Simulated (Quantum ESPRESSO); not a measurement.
# 2H-WSSe, 1 layer: a series in biaxial strain, part 2 of 8

Wanted: a table for 2H-WSSe, 1 layer against biaxial strain, and what can be fitted to it.

Quantum ESPRESSO 7.5; plane-wave DFT, PBE, GBRV ultrasoft pseudopotentials.

So far. Step 2 (Relaxing cell and ions of the reference):  The last row is no step: it is a fresh SCF in the final cell with a new plane-wave basis, -0 meV from the row before.

## 3. Relaxation with pw.x, -4 %

m0.relax.in reads:

```
&control
  prefix = 'm0.relax'
  outdir = './out'
  pseudo_dir = './pseudo'
  nstep = 40
  forc_conv_thr = 0.0003
  calculation = 'relax'
  tstress = .true.
/
&system
  ibrav = 0
  nat = 3
  ntyp = 3
  ecutwfc = 50
  ecutrho = 250
  occupations = 'smearing'
  smearing = 'fd'
  degauss = 0.002
/
&electrons
  conv_thr = 1e-09
  mixing_beta = 0.4
  electron_maxstep = 120
  mixing_mode = 'plain'
/
&ions
/
ATOMIC_SPECIES
  Se  78.9710  se_pbe_v1.uspp.F.UPF
  W   183.8400  w_pbe_v1.2.uspp.F.UPF
  S   32.0600  s_pbe_v1.4.uspp.F.UPF
CELL_PARAMETERS angstrom
  3.12089196000000 0.00000000000000 0.00000000000000
  -1.56044598048000 2.70277171968000 0.00000000000000
  0.00000000000000 0.00000000000000 18.60481280800000
ATOMIC_POSITIONS crystal
  Se  0.333333333300 0.666666666700 0.412920566000
  W   0.000000000000 0.000000000000 0.505096584000
  S   0.333333333300 0.666666666700 0.587804651600
K_POINTS automatic
  12 12 1 0 0 0
```

Run with:

```bash
$ OMP_NUM_THREADS=1 mpirun -n 4 pw.x -nk 4 -in m0.relax.in > m0.relax.out
```

The program printed:

```text
[banner, memory and clock lines left out]
Program PWSCF v.7.5 starts
[citation notice left out]

[...]
Message from routine setup:
[...]
bravais-lattice index     =            0
     lattice parameter (alat)  =       5.8976  a.u.
     unit-cell volume          =    1059.0343 (a.u.)^3
     number of atoms/cell      =            3
     number of atomic types    =            3
     number of electrons       =        26.00
     number of Kohn-Sham states=           17
     kinetic-energy cutoff     =      50.0000  Ry
     charge density cutoff     =     250.0000  Ry
     scf convergence threshold =      1.0E-09
     mixing beta               =       0.4000
     number of iterations used =            8  plain     mixing
     energy convergence thresh.=      1.0E-04
     force convergence thresh. =      3.0E-04
     Exchange-correlation=  SLA  PW   PBX  PBC
                           (   1   4   3   4   0   0   0)
     nstep                     =           40

[...]
PseudoPot. # 1 for Se read from file:
     ./pseudo/se_pbe_v1.uspp.F.UPF
     Pseudo is Ultrasoft + core correction, Zval =  6.0
     Generated by new atomic code, or converted to UPF format
     Using radial grid of  877 points,  6 beta functions with:
                l(1) =   0
                l(2) =   0
                l(3) =   1
                l(4) =   1
                l(5) =   2
                l(6) =   2
     Q(r) pseudized with  8 coefficients,  rinner =    1.300   1.300   1.300
                                                       1.300   1.300

     PseudoPot. # 2 for W  read from file:
     ./pseudo/w_pbe_v1.2.uspp.F.UPF
     Pseudo is Ultrasoft + core correction, Zval = 14.0
     Generated by new atomic code, or converted to UPF format
     Using radial grid of  923 points,  8 beta functions with:
                l(1) =   0
                l(2) =   0
                l(3) =   0
                l(4) =   1
                l(5) =   1
                l(6) =   2
                l(7) =   2
                l(8) =   3
     Q(r) pseudized with  6 coefficients,  rinner =    1.350   1.350   1.350
                                                       1.350   1.350   1.350
                                                       1.350

     PseudoPot. # 3 for S  read from file:
     ./pseudo/s_pbe_v1.4.uspp.F.UPF
     Pseudo is Ultrasoft + core correction, Zval =  6.0
     Generated by new atomic code, or converted to UPF format
     Using radial grid of  907 points,  6 beta functions with:
                l(1) =   0
                l(2) =   0
                l(3) =   1
                l(4) =   1
                l(5) =   2
                l(6) =   2
     Q(r) pseudized with  8 coefficients,  rinner =    1.300   1.300   1.300
                                                       1.300   1.300

     atomic species   valence    mass     pseudopotential
     Se                6.00    78.97100     Se( 1.00)
     W                14.00   183.84000     W ( 1.00)
     S                 6.00    32.06000     S ( 1.00)

      6 Sym. Ops. (no inversion) found

[...]
number of k points=    19  Fermi-Dirac smearing, width (Ry)=  0.0020
[...]
Dense  grid:    70767 G-vectors     FFT dimensions: (  30,  30, 180)

     Smooth grid:    50553 G-vectors     FFT dimensions: (  27,  27, 160)

     Check: negative core charge=   -0.000001

     Initial potential from superposition of free atoms

     starting charge      25.8996, renormalised to      26.0000

     negative rho (up, down):  6.154E-02 0.000E+00
     Starting wfcs are   21 randomized atomic wfcs

     per-process dynamical memory:    66.1 Mb

     Self-consistent Calculation

     iteration #  1     ecut=    50.00 Ry     beta= 0.40
     Davidson diagonalization with overlap
     ethr =  1.00E-02,  avg # of iterations =  2.3

     Threshold (ethr) on eigenvalues was too large:
     Diagonalizing with lowered threshold

     Davidson diagonalization with overlap
     ethr =  3.98E-04,  avg # of iterations =  2.0

     negative rho (up, down):  6.298E-02 0.000E+00

     total energy              =    -226.95062049 Ry
     estimated scf accuracy    <       0.12235919 Ry

     iteration #  2     ecut=    50.00 Ry     beta= 0.40
[...]
negative rho (up, down):  6.337E-02 0.000E+00

[...]
total energy              =    -226.94553901 Ry
     estimated scf accuracy    <       0.19767892 Ry

     iteration #  3     ecut=    50.00 Ry     beta= 0.40
[...]
negative rho (up, down):  6.461E-02 0.000E+00

[...]
total energy              =    -226.97351744 Ry
     estimated scf accuracy    <       0.03083614 Ry

     iteration #  4     ecut=    50.00 Ry     beta= 0.40
[...]
negative rho (up, down):  6.512E-02 0.000E+00

[...]
total energy              =    -226.97640422 Ry
     estimated scf accuracy    <       0.00503718 Ry

     iteration #  5     ecut=    50.00 Ry     beta= 0.40
[...]
negative rho (up, down):  6.591E-02 0.000E+00

[...]
total energy              =    -226.97719312 Ry
     estimated scf accuracy    <       0.00068672 Ry

     iteration #  6     ecut=    50.00 Ry     beta= 0.40
[...]
negative rho (up, down):  6.598E-02 0.000E+00

[...]
total energy              =    -226.97726052 Ry
     estimated scf accuracy    <       0.00001761 Ry

[...]
iteration #  9     ecut=    50.00 Ry     beta= 0.40
[...]
negative rho (up, down):  6.588E-02 0.000E+00

[...]
total energy              =    -226.97728827 Ry
     estimated scf accuracy    <       0.00000014 Ry

     iteration # 10     ecut=    50.00 Ry     beta= 0.40
[...]
negative rho (up, down):  6.588E-02 0.000E+00

[...]
total energy              =    -226.97728833 Ry
     estimated scf accuracy    <       0.00000001 Ry

     iteration # 11     ecut=    50.00 Ry     beta= 0.40
[...]
negative rho (up, down):  6.587E-02 0.000E+00

[...]
total energy              =    -226.97728834 Ry
     estimated scf accuracy    <          1.1E-09 Ry

     iteration # 12     ecut=    50.00 Ry     beta= 0.40
[...]
negative rho (up, down):  6.594E-02 0.000E+00

     Forces acting on atoms (cartesian axes, Ry/au):

     atom    1 type  1   force =     0.00000000    0.00000000   -0.02262997
     atom    2 type  2   force =     0.00000000    0.00000000    0.00100182
     atom    3 type  3   force =     0.00000000    0.00000000    0.02162814

     Total force =     0.031319     Total SCF correction =     0.000086

     Computing stress (Cartesian axis) and pressure

     negative rho (up, down):  6.594E-02 0.000E+00
          total   stress  (Ry/bohr**3)                   (kbar)     P=       38.12
   0.00032584   0.00000000   0.00000000           47.93        0.00        0.00
   0.00000000   0.00032584  -0.00000000            0.00       47.93       -0.00
   0.00000000  -0.00000000   0.00012567            0.00       -0.00       18.49

     Energy error            =      2.3E-03 Ry
     Gradient error          =      2.3E-02 Ry/Bohr

     number of scf cycles    =   2
     number of bfgs steps    =   1

     energy             old  =    -226.9772883412 Ry
     energy             new  =    -226.9796219539 Ry

     CASE: energy            _new < energy            _old

     new trust radius        =       0.0429672010 bohr
     new conv_thr            =       0.0000000002 Ry

ATOMIC_POSITIONS (crystal)
Se               0.3333333333        0.6666666667        0.4106166869
W                0.0000000000        0.0000000000        0.5051209963
S                0.3333333333        0.6666666667        0.5900841183

[...]
NEW-OLD atomic charge density approx. for the potential

     Check: negative core charge=   -0.000001

     negative rho (up, down):  6.588E-02 0.000E+00

     per-process dynamical memory:    71.5 Mb

     Self-consistent Calculation

     iteration #  1     ecut=    50.00 Ry     beta= 0.40
     Davidson diagonalization with overlap
     ethr =  1.00E-06,  avg # of iterations =  7.1

     negative rho (up, down):  6.586E-02 0.000E+00

     total energy              =    -226.98066928 Ry
     estimated scf accuracy    <       0.00029343 Ry

[...]
iteration #  9     ecut=    50.00 Ry     beta= 0.40
[...]
negative rho (up, down):  6.586E-02 0.000E+00

[...]
End of self-consistent calculation

[...]
the Fermi energy is     1.6409 ev

!    total energy              =    -226.98076665 Ry
     estimated scf accuracy    <          2.1E-10 Ry
     smearing contrib. (-TS)   =      -0.00000000 Ry
     internal energy E=F+TS    =    -226.98076665 Ry

     The total energy is F=E-TS. E is the sum of the following terms:
     one-electron contribution =   -1001.67528288 Ry
     hartree contribution      =     501.81619439 Ry
     xc contribution           =     -79.57844289 Ry
     ewald contribution        =     352.45676474 Ry

     convergence has been achieved in   9 iterations

     negative rho (up, down):  6.586E-02 0.000E+00

     Forces acting on atoms (cartesian axes, Ry/au):

     atom    1 type  1   force =     0.00000000   -0.00000000   -0.00532166
     atom    2 type  2   force =     0.00000000    0.00000000    0.00016756
     atom    3 type  3   force =     0.00000000    0.00000000    0.00515410

     Total force =     0.007410     Total SCF correction =     0.000094

     Computing stress (Cartesian axis) and pressure

     negative rho (up, down):  6.586E-02 0.000E+00
          total   stress  (Ry/bohr**3)                   (kbar)     P=       29.55
   0.00028793   0.00000000   0.00000000           42.36        0.00        0.00
   0.00000000   0.00028793  -0.00000000            0.00       42.36       -0.00
   0.00000000  -0.00000000   0.00002685            0.00       -0.00        3.95

     Energy error            =      1.1E-03 Ry
     Gradient error          =      5.3E-03 Ry/Bohr

     number of scf cycles    =   3
     number of bfgs steps    =   2

     energy             old  =    -226.9796219539 Ry
     energy             new  =    -226.9807666454 Ry

     CASE: energy            _new < energy            _old

     new trust radius        =       0.0132742443 bohr
     new conv_thr            =       0.0000000001 Ry

ATOMIC_POSITIONS (crystal)
Se               0.3333333333        0.6666666667        0.4102391272
W                0.0000000000        0.0000000000        0.5051350539
S                0.3333333333        0.6666666667        0.5904476205

[...]
NEW-OLD atomic charge density approx. for the potential

     Check: negative core charge=   -0.000001

     negative rho (up, down):  6.584E-02 0.000E+00

     per-process dynamical memory:    71.5 Mb

     Self-consistent Calculation

     iteration #  1     ecut=    50.00 Ry     beta= 0.40
     Davidson diagonalization with overlap
     ethr =  1.00E-06,  avg # of iterations =  5.0

     negative rho (up, down):  6.583E-02 0.000E+00

     total energy              =    -226.98082612 Ry
     estimated scf accuracy    <       0.00002825 Ry

[...]
iteration #  9     ecut=    50.00 Ry     beta= 0.40
[...]
negative rho (up, down):  6.584E-02 0.000E+00

[...]
End of self-consistent calculation

          k = 0.0000 0.0000 0.0000 (  6355 PWs)   bands (ev):

   -73.2731 -37.5983 -37.3220 -37.3220 -14.5361 -13.0739  -6.0168  -2.1164
    -1.7666  -1.7666  -0.2494  -0.2494   0.0196   3.7958   3.7958   4.0975
     4.0975

          k = 0.0000 0.0962 0.0000 (  6379 PWs)   bands (ev):

   -73.2716 -37.5933 -37.3495 -37.3284 -14.4118 -13.0108  -5.8600  -2.3669
    -1.9617  -1.6729  -0.4221  -0.4202   0.0487   3.4831   3.7126   3.7873
     4.1648

[...]
the Fermi energy is     1.6174 ev

!    total energy              =    -226.98083747 Ry
     estimated scf accuracy    <          3.3E-11 Ry
     smearing contrib. (-TS)   =      -0.00000000 Ry
     internal energy E=F+TS    =    -226.98083747 Ry

     The total energy is F=E-TS. E is the sum of the following terms:
     one-electron contribution =    -999.81076772 Ry
     hartree contribution      =     500.88835478 Ry
     xc contribution           =     -79.56648666 Ry
     ewald contribution        =     351.50806213 Ry

     convergence has been achieved in   9 iterations

     negative rho (up, down):  6.584E-02 0.000E+00

     Forces acting on atoms (cartesian axes, Ry/au):

     atom    1 type  1   force =     0.00000000    0.00000000   -0.00023440
     atom    2 type  2   force =     0.00000000    0.00000000    0.00005388
     atom    3 type  3   force =     0.00000000    0.00000000    0.00018052

     Total force =     0.000301     Total SCF correction =     0.000015

     Computing stress (Cartesian axis) and pressure

     negative rho (up, down):  6.584E-02 0.000E+00
          total   stress  (Ry/bohr**3)                   (kbar)     P=       26.98
   0.00027671   0.00000000   0.00000000           40.71        0.00        0.00
   0.00000000   0.00027671   0.00000000            0.00       40.71        0.00
   0.00000000   0.00000000  -0.00000314            0.00        0.00       -0.46

     Energy error            =      7.1E-05 Ry
     Gradient error          =      2.3E-04 Ry/Bohr

     bfgs converged in   4 scf cycles and   3 bfgs steps
     (criteria: energy <  1.0E-04 Ry, force <  3.0E-04 Ry/Bohr)

     End of BFGS Geometry Optimization

     Final energy             =    -226.9808374735 Ry

     File ./out/m0.relax.bfgs deleted, as requested
Begin final coordinates

ATOMIC_POSITIONS (crystal)
Se               0.3333333333        0.6666666667        0.4102391272
W                0.0000000000        0.0000000000        0.5051350539
S                0.3333333333        0.6666666667        0.5904476205
End final coordinates

[...]
```

The job ended after 78 s (4 MPI ranks of Arm Neoverse V1, shared host; peak memory 0.79 GiB).

The steps of the relaxation:

| step | energy less that of the first step (eV) | largest force (eV/Å) |
| --- | --- | --- |
| 1 | 0.0000 | 1.0043 |
| 2 | -0.0317 | 0.5818 |
| 3 | -0.0473 | 0.1368 |
| 4 | -0.0483 | 0.0060 |

The atoms that moved most (Å):

| atom | dx | dy | dz | length |
| --- | --- | --- | --- | --- |
| Se1 | 0.000 | 0.000 | -0.050 | 0.050 |
| S3 | 0.000 | 0.000 | 0.049 | 0.049 |

Final coordinates:

```cif
data_structure
_symmetry_space_group_name_H-M 'P 1'
_symmetry_Int_Tables_number 1
_cell_length_a 3.1209
_cell_length_b 3.1209
_cell_length_c 18.6048
_cell_angle_alpha 90.000
_cell_angle_beta 90.000
_cell_angle_gamma 120.000
_cell_volume 156.93
loop_
_atom_site_label
_atom_site_type_symbol
_atom_site_fract_x
_atom_site_fract_y
_atom_site_fract_z
_atom_site_occupancy
Se1 Se 0.33333 0.66667 0.41024 1
W2 W 0.00000 0.00000 0.50514 1
S3 S 0.33333 0.66667 0.59045 1
```

The relaxation lowers the energy by 16 meV an atom.

This step gave:

| Item | Value |
| --- | --- |
| free energy | -3088.2316 eV |
| Fermi energy | 1.617 eV |

(Continued in part 3 of 8.)

[Logs are printed without paths, hosts, clocks, repeated set-up lines and the standing remarks that a program may print on its own settings, such as how far it seeks lower states.]

[Hosts, paths, dates, database ids (printed as entryN), source tags and the programs' standing remarks are cut or masked in the printed files.]

[Maps of the electrostatic potential energy from the unnamed code leave out the sawtooth potential of an applied field or a dipole correction, so their vacuum need not be flat; planar profiles and work functions include it.]
